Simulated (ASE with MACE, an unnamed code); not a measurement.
# Which site? P in place of Si in Σ17 (410)[001] symmetric tilt boundary in Si (64 atoms), part 2 of 3

Aim: make P in place of Si at several sites of Σ17 (410)[001] symmetric tilt boundary in Si (64 atoms), relax each, and compare their energies.

unnamed code; Kohn-Sham DFT, PBE, PAW (set soft_2), plane waves.

The cell: 64 Si. The cell is under 6 Å thick along one periodic direction.

So far. Step 2 (Single point at the start): The r.m.s. force at the start is 0.17 eV/Å. Step 3 (Relaxation): The relaxation converged after 10 steps, 5.75 eV below its start, with a largest force component of 0.022 eV/Å.

**4. Single point at the relaxed geometry**

The electronic structure is read at the final geometry, in a run of its own.

Input file input.yaml:

```yaml
crystal:
  lattice:
    - [5.469, 0.0, 0.0]
    - [-2.7345, 11.27463, 0.0]
    - [0.0, 0.0, 21.92453]
  atoms:
    - { symbol: Si, position: [0.2058, 0.38498, 0.98782] }
    - { symbol: Si, position: [0.70658, 0.1483, 0.03324] }
    - { symbol: Si, position: [0.90254, 0.71382, 0.02101] }
    - { symbol: Si, position: [0.43856, 0.28688, 0.0543] }
    - { symbol: Si, position: [0.4682, 0.95789, 0.05723] }
    - { symbol: Si, position: [0.04787, 0.53872, 0.06014] }
    [... 52 atom lines left out ...]
    - { symbol: Si, position: [0.24623, 0.04953, 0.56013] }
    - { symbol: Si, position: [0.82596, 0.63034, 0.55723] }
    - { symbol: Si, position: [0.85559, 0.30136, 0.5543] }
    - { symbol: Si, position: [0.39155, 0.8744, 0.521] }
    - { symbol: Si, position: [0.58751, 0.43994, 0.53325] }
    - { symbol: Si, position: [0.08833, 0.20322, 0.48783] }
kpoints:
  mp_grid: { grid: [2, 1, 1] }
hamiltonian:
  xc: pbe
scf:
  occupations: { method: fermi_dirac, width: 0.025 }
output:
  forces: true
  stress: true
  populations: true
  dos:
    method: { smearing: { sigma: 0.08 } }
    de: 0.1
    projected:
      site_lists:
        Si: [Si]
        lower_grain: [0, 1, 2, 3, 4, 5, 6, 7, 8, 9, 10, 11, 12, 13, 14, 15, 16, 17, 18, 19, 20, 21, 22, 23, 24, 25, 26, 27, 28, 29, 30, 31]
        upper_grain: [32, 33, 34, 35, 36, 37, 38, 39, 40, 41, 42, 43, 44, 45, 46, 47, 48, 49, 50, 51, 52, 53, 54, 55, 56, 57, 58, 59, 60, 61, 62, 63]
  eigenvalues: true
  write_density: true
  write_potential: true
  volumetric_format: npy
```

Run with:

```sh
$ dft run input.yaml --threads 4 --pin off --max-ram 8192MiB --backend cpu --events-out ev --progress --plain --runs-dir out
```

Numbers of over 12 decimals in the logs are rounded to 6 here.

The program printed:

```text
[...]
Crystal: 64 atoms, lattice volume = 1351.887 Å³
Basis set: ecut = 420 eV, 26417 PW (Γ), exchange–correlation on 80×160×300 points (8 copies of the dense FFT grid, shifted against one another)
Bands: 192, of which v1, the nominal top of the filled ones, is band 128 counted from 1 (127 counted from 0)
Symmetry: 2 space group operations
[...]
k-points: 2
[...]
SCF iter   1: F=—  HF=-40684.447527 eV  |F-HF|=—  |Δ(HF+E_count)|=         —  Δρ=2.14e-3  dr2=1.46e-1  ethr=1.77e-3  ⟨swp⟩=6.0  Hψ=1770  notcnv=0  defer=63
[...]
SCF iter   7: F=-40684.429962 eV  HF=-40684.429962 eV  |F-HF|=1.77e-8  |Δ(HF+E_count)|=   2.98e-7  Δρ=8.75e-7  dr2=1.78e-8  ethr=3.91e-11  ⟨swp⟩=18.0  Hψ=3383  notcnv=0
SCF 1 converged in 7 iterations: F = -40684.429962 eV  dr2 = 1.78e-8
[...]
SCF converged after 7 iterations
Free energy (F): -40684.429962 eV
[...]
Internal energy: -40684.429962 eV  (E = F + TS)
E sigma→0 (E₀):  -40684.429962 eV
Fermi energy:    5.823145 eV
[...]
--- Forces (eV/Å), atoms counted from 1 ---
  atom   1  Si     0.01306868    -0.01955559    -0.01145189
  atom   2  Si    -0.00908549    -0.00415842    -0.01201147
  atom   3  Si    -0.00495350    -0.00260253    -0.00247634
  atom   4  Si    -0.00707667     0.01946379     0.00378342
  atom   5  Si     0.00113883     0.01293424    -0.00538964
  atom   6  Si     0.01311626     0.01954115    -0.01379058
  atom   7  Si     0.01352005    -0.00816727     0.00531026
  atom   8  Si     0.00499936     0.00140514    -0.00427561
  atom   9  Si    -0.01913900    -0.02006657     0.01387251
  atom  10  Si    -0.00104974    -0.01046923    -0.00278940
  atom  11  Si     0.00037513    -0.01033577     0.01706523
  atom  12  Si    -0.00609157     0.00928878     0.01070213
  atom  13  Si     0.00750991    -0.01472294     0.00727000
  atom  14  Si     0.00702885     0.01803709     0.00256523
[...]
atom  63  Si     0.01072719     0.00371236    -0.01391324
  atom  64  Si    -0.01377648     0.02119041    -0.01294785
  max |Σ_I F_I| component: 1.69e-6 eV/Å
--- Stress (GPa, compression-positive) ---
       -2.343855       2.461366       0.000000
        2.461366      -3.034194      -0.000000
        0.000000      -0.000000       0.256243
  P = ⅓ Tr σ = -1.7073 GPa (-17.073 kbar)
--- Band table (eV) ---
[...]
--- Löwdin populations: 64 sites ---
  site symbol       q [e]
     0     Si      3.9524
     1     Si      3.9605
     2     Si      3.9615
[...]
63     Si      3.9524
  spilling = 0.009640 (of n_electrons = 256.000000)
```

Run time: 23 s. Hardware: 4 threads of Arm Neoverse V1, shared host; peak memory 3.1 GiB.

The run gave:

| Property | Result |
| --- | --- |
| free energy | -40684.4300 eV |
| free energy per atom | -635.6942 eV/atom |
| SCF cycles | 7 |
| pressure | -1.707 GPa |
| r.m.s. force component | 0.01091 eV/Å |
| longest force | 0.03277 eV/Å |
| Fermi energy | 5.823 eV |
| gap (highest filled to lowest empty level) | 0.9673 eV |
| spilling of the projection | 0.00964 |

The mean of these charges, 0.039 e, is only the charge that the projection spills.

Löwdin charges by element (they lack the spilled electrons, 0.039 e an atom on average):

```csv
element,coordination,atoms,mean charge (e),spread,least,most
Si,all,64,0.0386,0.0106,0.0086,0.048
```

By region:

```csv
region,atoms,mean length of the force (eV/Å)
lower grain,32,0.018
upper grain,32,0.018
```

States in the cell by windows of 0.5 eV, zero at the Fermi level; the larger projections on atomic orbitals stand beside the total:

```csv
from (eV),to (eV),total,Si p,lower grain,upper grain,Si s
-10,-9.5,12.6,3.6,6.3,6.3,9.0
-9.5,-9,7.3,2.2,3.6,3.6,5.1
-9,-8.5,8.1,2.6,4.1,4.1,5.5
-8.5,-8,7.5,2.8,3.7,3.7,4.7
-8,-7.5,12.4,4.8,6.2,6.2,7.5
-7.5,-7,6.9,3.1,3.4,3.4,3.8
-7,-6.5,11.0,6.0,5.5,5.5,5.0
-6.5,-6,9.2,5.1,4.6,4.6,4.1
-6,-5.5,5.3,3.0,2.6,2.6,2.2
-5.5,-5,8.9,5.3,4.4,4.4,3.5
-5,-4.5,6.3,4.2,3.1,3.1,2.0
-4.5,-4,11.1,8.9,5.5,5.5,2.1
-4,-3.5,18.2,16.2,9.0,9.0,1.9
-3.5,-3,18.8,17.5,9.3,9.3,1.1
-3,-2.5,17.1,15.7,8.5,8.5,1.2
-2.5,-2,22.7,21.2,11.2,11.2,1.3
-2,-1.5,18.9,18.0,9.3,9.3,0.7
-1.5,-1,17.3,16.4,8.5,8.5,0.6
-1,-0.5,12.3,11.6,6.0,6.0,0.4
-0.5,0,1.7,1.6,0.8,0.8,0.1
0,0.5,1.0,0.6,0.4,0.4,0.3
0.5,1,6.5,4.0,3.0,3.0,2.0
1,1.5,12.0,7.5,5.3,5.3,3.2
1.5,2,15.8,9.5,6.8,6.8,4.1
2,2.5,24.5,14.9,10.3,10.3,5.7
2.5,3,21.2,13.5,8.6,8.6,3.7
```

The curve was stored every 0.100 eV, coarse against its broadening of 0.08 eV, so these counts are rough.

Between -12 and -10 eV lie 22 more states.

The levels nearest the highest filled one (over half full), pooled over k-points and spins:

```csv
level less the highest filled one (eV),occupation
-0.270,2
-0.200,2
-0.107,2
-0.104,2
-0.0075,2
0,2
0.967,0
0.978,0
1.03,0
1.09,0
1.21,0
1.42,0
```

Planar average of the electrostatic potential energy along the normal, with the Fermi level as zero, after a running mean with a triangular window 4 Å wide at its base:

```csv
height (Å),potential energy (eV)
0.0,-3.40
0.6,-3.97
1.3,-4.72
1.9,-4.91
2.5,-4.90
3.1,-4.79
3.8,-4.77
4.4,-4.82
5.0,-4.81
5.6,-4.82
6.3,-4.78
6.9,-4.77
7.5,-4.87
8.0,-4.92
8.8,-4.75
9.4,-4.22
9.9,-3.56
10.5,-3.28
11.3,-3.64
11.8,-4.32
12.4,-4.80
13.0,-4.92
13.7,-4.85
14.3,-4.76
14.9,-4.79
15.5,-4.82
16.2,-4.81
16.8,-4.82
17.4,-4.76
18.0,-4.78
18.7,-4.91
19.3,-4.90
19.9,-4.66
20.5,-4.04
21.2,-3.36
21.8,-3.33
```

Electrostatic potential energy in the cb plane at fractional x = 0.069, with atoms of Si within 0.2 Å of it. With pseudopotentials it is smooth inside the atoms' cores, unlike the true potential.

Values in eV, 13 rows by 16 columns, each cell a mean:
```
  0   2   8   8   2   2   8   9   8   5  -9 -21   4   7   9   8
 -1  -7   7   9   2  -3   5   9   9   9   4   1 -12  -5   6   8
  6  -4  -2   8   8   5   4   1   6   9   9   8  -4  -1   0   5
  7 -26 -26   7   9   9   1 -35 -10   7   9   8   8   7   5 -14
  7  -4  -4   7   9   8   4 -20  -2   6   0  -6   7   9   8 -19
  7   8   8   7   6   4   3   7   8   8 -19 -34   4   9   7   2
  9   9   8   1 -18   1   3   9   9   8  -2  -7   7   8   3   1
  9   7  -3  -2 -14   5   8   9   9   4  -4   6   9   4  -7   4
  5   1 -17  -2   7   9   9   8   6   3   2   8   8   3  -2   7
  2   2   4   7   9   9   7 -12  -9   6   8   9   2 -27  -3   9
 -5   8   9   7   6   7   5 -28 -23   7   9   9   1 -30  -4   8
  3   9   9  -4 -28   1   7   2   2   5   8   8   7   5   7   6
  1   7   9  -5 -30   1   9   9   6  -1   1  -1   8   9   9   6
```
Columns run along c (16.0 Å, from fractional 0.14 to 0.86 of the cell; values clipped at the 3rd and 97th percentile), rows up along b (11.6 Å). Atoms in or near the plane, at fractional coordinates: Si at (0.32, 0.06), Si at (0.47, 0.70), Si at (0.86, 0.68), Si at (0.64, 0.56), Si at (0.49, 0.20).

Valence density in the cb plane at fractional x = 0.069, with atoms of Si within 0.2 Å of it. It is the smooth field of the valence electrons, not physical close to the nuclei.

Ten even steps from '0' (0.02 e/Å³) to '9' (0.56 e/Å³), each cell a mean:
```
68863110113577532000000013468855643110000012
69974210001246654210000011235557875422100000
36765310000235897421000000012346787665321100
23577521000135798532111000000123466688643210
12478752110112455544432110000001234688764432
01477654310001122457655321000000122344455665
01454136420000001356325642110001111111234786
12455466420000001255336753222233221000013562
22344554321000001246556533334566531000002465
22111222211111123343332211246534642000002478
21000001112234454432100000136422542100013465
10000000124568875421000000136876531101235654
10000011356568864210000001246764311012368863
00001234678755432100000012466642100012589852
01123556787643210000000124797531000013577631
12357986654211000001111235897421000135765310
34567876432100000012234445554211011357874200
66554443211000000124556753221100013556763100
86432111111100011246523652100000124531453100
65210000123332222357623542100000124764553211
64200000135665433345655542100000123555433222
64200000256435632112233433221111112222111224
54210001245225531000011234554432211000000124
56531101235677531000000124678764421000000013
```
Columns run along c (16.0 Å, from fractional 0.14 to 0.86 of the cell), rows up along b (11.6 Å). Atoms in or near the plane, at fractional coordinates: Si at (0.32, 0.06), Si at (0.47, 0.70), Si at (0.86, 0.68), Si at (0.64, 0.56), Si at (0.49, 0.20).

The highest filled and lowest empty levels differ by 0.967 eV on the run's k-points; the mesh holds the band edges only if they fold onto it, so the gap at this level can be narrower or closed, while semilocal functionals tend to narrow gaps against experiment. Löwdin charges run from +0.01 to +0.05 e, about a mean that is the spilled charge alone. The largest share in the top eV of filled states is Si p (97 % of the projected weight), and in the lowest eV of empty states Si p (69 % of the projected weight).

**5. P on a site of Si, site Si2**

The site has 4 bonded neighbours (Si4) at 2.39 Å on average, by cutoffs that count no bonds between two metal atoms or like ions, in the lower grain. The change is made in the relaxed cell and the atoms are relaxed again, with spin allowed.

Input file input.yaml:

```yaml
crystal:
  lattice:
    - [5.469, 0.0, 0.0]
    - [-2.7345, 11.27463, 0.0]
    - [0.0, 0.0, 21.92453]
  atoms:
    - { symbol: Si, position: [0.2058, 0.38498, 0.98782] }
    - { symbol: P, position: [0.70658, 0.1483, 0.03324], spin: 0.6 }
    - { symbol: Si, position: [0.90254, 0.71382, 0.02101] }
    - { symbol: Si, position: [0.43856, 0.28688, 0.0543], spin: 0.6 }
    - { symbol: Si, position: [0.4682, 0.95789, 0.05723], spin: 0.6 }
    [... atom lines 6 to 64 left out ...]
magnetization:
  spin_polarized: true
kpoints:
  mp_grid: { grid: [2, 1, 1] }
hamiltonian:
  xc: pbe
scf:
  occupations: { method: fermi_dirac, width: 0.025 }
  lower_state_search: "off"
output:
  forces: true
  eigenvalues: true
relax:
  f_tol: 0.05
  max_steps: 90
```

The program printed:

```text
[...]
Crystal: 64 atoms, lattice volume = 1351.887 Å³
Basis set: ecut = 420 eV, 26417 PW (Γ), exchange–correlation on 80×160×300 points (8 copies of the dense FFT grid, shifted against one another)
Bands: 194, of which v1, the nominal top of the filled ones, is band 129 counted from 1 (128 counted from 0)
Symmetry: 1 space group operations
[...]
k-points: 2
[...]
Starting moments: Σ|m| = 3 μB on 5 of 64 sites
[...]
SCF iter   1: F=—  HF=-40809.914610 eV  |F-HF|=—  |Δ(HF+E_count)|=         —  Δρ=2.20e-2 (↑2.18e-2 ↓2.20e-2)  dr2=2.79e1  dr2_m=1.73e-1  M=0.379 μB ∫|m|=0.728 μB  β_m=0.30  ethr=3.10e-3  ⟨swp⟩=8.8  Hψ=4280  notcnv=0  defer=62
[...]
spin=Collinear: Kerker preconditioning applied to the charge; magnetization (m = ρ↑ − ρ↓) channel mixes plain (no charge-response kernel on spin).
SCF iter   2: F=—  HF=-40807.802567 eV  |F-HF|=—  |Δ(HF+E_count)|=    2.11e0  Δρ=1.68e-2 (↑1.66e-2 ↓1.68e-2)  dr2=1.73e1  dr2_m=9.00e-2  M=0.408 μB ∫|m|=0.655 μB  β_m=0.30  ethr=3.10e-3  ⟨swp⟩=1.0  Hψ=896  notcnv=0  defer=81
SCF iter   3: F=—  HF=-40804.115020 eV  |F-HF|=—  |Δ(HF+E_count)|=    3.69e0  Δρ=3.39e-3 (↑3.37e-3 ↓3.39e-3)  dr2=5.15e-1  dr2_m=4.13e-2  M=0.720 μB ∫|m|=0.860 μB  β_m=0.30  ethr=3.10e-3  ⟨swp⟩=3.8  Hψ=1468  notcnv=0  defer=106
[...]
SCF iter   7: F=—  HF=-40804.334094 eV  |F-HF|=—  |Δ(HF+E_count)|=   7.60e-3  Δρ=5.81e-4 (↑5.78e-4 ↓5.81e-4)  dr2=4.81e-3  dr2_m=3.88e-3  M=0.673 μB ∫|m|=0.751 μB  β_m=0.30  ethr=8.78e-6  ⟨swp⟩=2.2  Hψ=1049  notcnv=0  defer=220
[...]
spin-set hold released at iteration 7 (site moments contracting): the magnetisation degrees of freedom join the quasi-Newton model from the next iteration; the mixer history was flushed
SCF iter   8: F=—  HF=-40804.337265 eV  |F-HF|=—  |Δ(HF+E_count)|=   3.17e-3  Δρ=4.37e-4 (↑4.37e-4 ↓4.33e-4)  dr2=3.90e-3  dr2_m=2.18e-3  M=0.669 μB ∫|m|=0.743 μB  β_m=0.65  ethr=1.87e-6  ⟨swp⟩=2.2  Hψ=695  notcnv=0  defer=220
[...]
spin=Collinear: Resta preconditioning applied to the charge; magnetization (m = ρ↑ − ρ↓) channel mixes plain (no charge-response kernel on spin).
SCF iter   9: F=—  HF=-40804.342045 eV  |F-HF|=—  |Δ(HF+E_count)|=   4.78e-3  Δρ=7.08e-5 (↑7.08e-5 ↓6.30e-5)  dr2=1.85e-3  dr2_m=2.14e-5  M=0.668 μB ∫|m|=0.740 μB  β_m=0.58  ethr=1.52e-6  ⟨swp⟩=2.2  Hψ=1127  notcnv=0  defer=220
SCF iter  10: F=—  HF=-40804.342010 eV  |F-HF|=—  |Δ(HF+E_count)|=   3.48e-5  Δρ=4.09e-5 (↑3.88e-5 ↓4.09e-5)  dr2=1.53e-4  dr2_m=1.09e-5  M=0.666 μB ∫|m|=0.739 μB  β_m=0.76  ethr=7.20e-7  ⟨swp⟩=1.5  Hψ=797  notcnv=0  defer=220
[...]
SCF iter  13: F=-40804.342117 eV  HF=-40804.342116 eV  |F-HF|=1.05e-6  |Δ(HF+E_count)|=   2.13e-6  Δρ=5.88e-6 (↑5.88e-6 ↓5.05e-6)  dr2=5.70e-7  dr2_m=3.14e-7  M=0.681 μB ∫|m|=0.756 μB  β_m=0.87  ethr=7.76e-9  ⟨swp⟩=4.0  Hψ=2161  notcnv=0
SCF iter  14: F=-40804.342118 eV  HF=-40804.342118 eV  |F-HF|=2.22e-7  |Δ(HF+E_count)|=   1.98e-6  Δρ=3.36e-6 (↑3.36e-6 ↓2.86e-6)  dr2=2.03e-7  dr2_m=1.13e-7  M=0.684 μB ∫|m|=0.760 μB  ethr=2.22e-10  ⟨swp⟩=2.2  Hψ=2336  notcnv=0
SCF 1 converged in 14 iterations: F = -40804.342118 eV  dr2 = 2.03e-7
[...]
relax step   1: F+E_penalty+E_count = -40804.34211773 eV  Δ(F+E_penalty+E_count) = +0.000e0 eV  max|allowed force component| = 2.543e-1 eV/Å  Δτ_max = 0.0000 Å  (14 SCF iters, dr2 threshold 6.25e-5 eV, accepted)
[...]
relax step   2: F+E_penalty+E_count = -40804.38969560 eV  Δ(F+E_penalty+E_count) = -4.758e-2 eV  max|allowed force component| = 1.238e-1 eV/Å  Δτ_max = 0.0634 Å  (9 SCF iters, dr2 threshold 4.04e-6 eV, accepted)
[...]
relax step   3: F+E_penalty+E_count = -40804.39502283 eV  Δ(F+E_penalty+E_count) = -5.327e-3 eV  max|allowed force component| = 6.108e-2 eV/Å  Δτ_max = 0.0179 Å  (10 SCF iters, accepted)
[...]
relax step   4: F+E_penalty+E_count = -40804.39609000 eV  Δ(F+E_penalty+E_count) = -1.067e-3 eV  max|allowed force component| = 1.309e-2 eV/Å  Δτ_max = 0.0135 Å  (9 SCF iters, accepted)
SCF converged after 9 iterations
Magnetization: 0.8332 μB (128.9166 up, 128.0834 down)
Absolute magnetization: 0.9319 μB (∫|ρ↑−ρ↓|, with the PAW one-centre terms)
[...]
Per-site moments (μB) at R_I (Å): [(0.026427, 0.965304), (0.028444, 0.947978), (0.013829, 0.959728), (0.040064, 0.967106), (0.014916, 0.952140), [...]
Free energy (F): -40804.396090 eV
[...]
Internal energy: -40804.381797 eV  (E = F + TS)
E sigma→0 (E₀):  -40804.388944 eV
Entropy (-TS):   -0.014293 eV (-0.223 meV/atom)
Fermi energy:    6.152351 eV
[...]
Σ components = -40804.396090   (vs F -40804.396090, Δ=0.00e0)
--- Forces (eV/Å), atoms counted from 1 ---
  atom   1  Si     0.00619078     0.00140462     0.00277355
  atom   2  P      0.00700991    -0.00083627     0.01308620
  atom   3  Si     0.00263751    -0.00252469    -0.00277076
  atom   4  Si    -0.00850414     0.00826470    -0.00064709
[...]
atom  64  Si    -0.00421520    -0.00235072    -0.00237724
  max |Σ_I F_I| component: 3.11e-6 eV/Å
--- Band table (eV) ---
[...]
--- Relaxed structure (4 steps of the walk, 4 accepted, 0 SCFs on fresh bases) ---
  F+E_penalty+E_count = -40804.39609000 eV   max|allowed force component| = 1.309e-2 eV/Å
  atoms:
    - { symbol: Si, position: [0.197590, 0.384834, 0.988412] }
    - { symbol: P, position: [0.713023, 0.148169, 0.034607] }
    - { symbol: Si, position: [0.906038, 0.719388, 0.021420] }
    - { symbol: Si, position: [0.439877, 0.287173, 0.051664] }
[...]
- { symbol: Si, position: [0.088595, 0.203048, 0.487712] }
```

Run time: 2.9 min. Hardware: 4 threads; peak memory 4.9 GiB.

The relaxation converged after 4 steps, 0.0540 eV below its start, with a largest force component of 0.013 eV/Å.

Local excerpt of 15 atoms (numbers count through the whole input) about the P atom, after relaxation; x, y, z are measured from there.

```csv
atom,x,y,z,distance (Å),bonds
P2,0.00,0.00,0.00,0.00,4
Si35,0.86,0.73,-2.00,2.30,4
Si5,-0.81,-2.11,0.48,2.31,4
Si7,1.91,0.32,1.42,2.40,4
Si4,-1.87,1.57,0.37,2.47,4
Si12,0.62,1.43,3.02,3.39,4
Si10,-2.18,-1.39,2.26,3.44,4
Si1,2.00,2.67,-1.01,3.49,4
Si9,-0.69,3.01,1.82,3.58,4
Si38,2.10,-1.25,-2.87,3.77,4
Si33,-2.05,-2.94,-1.33,3.82,4
Si7,-3.56,0.32,1.42,3.85,4
Si4,3.60,1.57,0.37,3.94,4
Si15,-0.76,-0.30,3.85,3.94,4
Si40,-0.78,1.66,-3.59,4.03,4
```

The column of bonds counts only the pairs Si-Si within 2.98 Å, Si-P within 2.88 Å; other neighbours, such as metal atoms beside each other in a compound, aren't counted, and periodic images can show an atom twice.

The largest move is 0.06 Å, by Si6.

**6. P on a site of Si, site Si51**

The site has 4 bonded neighbours (Si4) at 2.37 Å on average, in the upper grain. 

Input and log are left out; they have the form of those shown for this kind of step.

Wall time 2 min (4 threads of Arm Neoverse V1, shared host); peak memory 4.8 GiB; 7.8 min of CPU time.

The program notes that starting moments were not kept.

The relaxation converged after 3 steps, 0.0408 eV below its start, with a largest force component of 0.019 eV/Å.

**7. P on a site of Si, site Si10**

The site has 4 bonded neighbours (Si4) at 2.36 Å on average, in the lower grain. 

Input and log are left out; they have the form of those shown for this kind of step.

The job ended after 1.9 min (4 threads of Arm Neoverse V1, shared host; peak memory 4.8 GiB; 7.1 min of CPU time).

Notices of the run: filled band counts differ across k points.

The relaxation converged after 3 steps, 0.0808 eV below its start, with a largest force component of 0.039 eV/Å.

A closer look about the P atom, after relaxation: 10 atoms, nearest first, numbered in the order of the input, with positions taken from that point.

```csv
atom,x,y,z,distance (Å),bonds
P10,0.00,0.00,0.00,0.00,4
Si13,-1.33,-1.69,0.80,2.29,4
Si7,-1.37,1.67,-0.90,2.34,4
Si5,1.33,-0.75,-1.78,2.34,4
Si15,1.43,1.03,1.59,2.37,4
Si2,2.16,1.38,-2.31,3.45,4
Si4,0.32,2.92,-1.90,3.50,4
Si18,-2.63,-0.66,2.48,3.68,4
Si16,0.07,-3.41,1.66,3.79,4
Si8,-2.67,-2.54,-0.99,3.81,4
```

The column of bonds counts only the pairs Si-Si within 3.02 Å, Si-P within 2.77 Å; other neighbours, such as metal atoms beside each other in a compound, aren't counted, and periodic images can show an atom twice.

The largest move is 0.09 Å, by Si33.

**8. P on a site of Si, site Si58**

The site has 4 bonded neighbours (Si4) at 2.36 Å on average, in the upper grain. 

Input and log are left out; they have the form of those shown for this kind of step.

Run time: 2.1 min. Hardware: 4 threads of Arm Neoverse V1, shared host; peak memory 4.8 GiB.

The relaxation converged after 3 steps, 0.0726 eV below its start, with a largest force component of 0.042 eV/Å.

The surroundings of the P atom, after relaxation, nearest first, numbered as they follow in the input and with coordinates relative to it.

```csv
atom,x,y,z,distance (Å),bonds
P58,0.00,0.00,0.00,0.00,4
Si53,1.25,-1.11,1.58,2.30,4
Si61,-1.64,-1.25,-1.02,2.30,4
Si55,-1.39,1.65,0.87,2.33,4
Si63,1.94,0.26,-1.44,2.43,4
Si64,-0.09,-2.39,-2.44,3.41,4
Si30,1.03,-0.45,-3.47,3.64,4
Si50,2.64,0.61,2.45,3.65,4
Si60,2.73,2.41,-0.92,3.75,4
Si52,-0.02,3.36,1.67,3.75,4
```

The column of bonds counts only the pairs Si-Si within 3.02 Å, Si-P within 2.83 Å; other neighbours, such as metal atoms beside each other in a compound, aren't counted, and periodic images can show an atom twice.

The largest move is 0.08 Å, by Si64.

[end of part 2 of 3]

[Logs are printed without paths, hosts, clocks, repeated set-up lines and the standing remarks that a program may print on its own settings, such as how far it seeks lower states.]

[Hosts, paths, dates, database ids (printed as entryN), source tags and the programs' standing remarks are cut or masked in the printed files.]
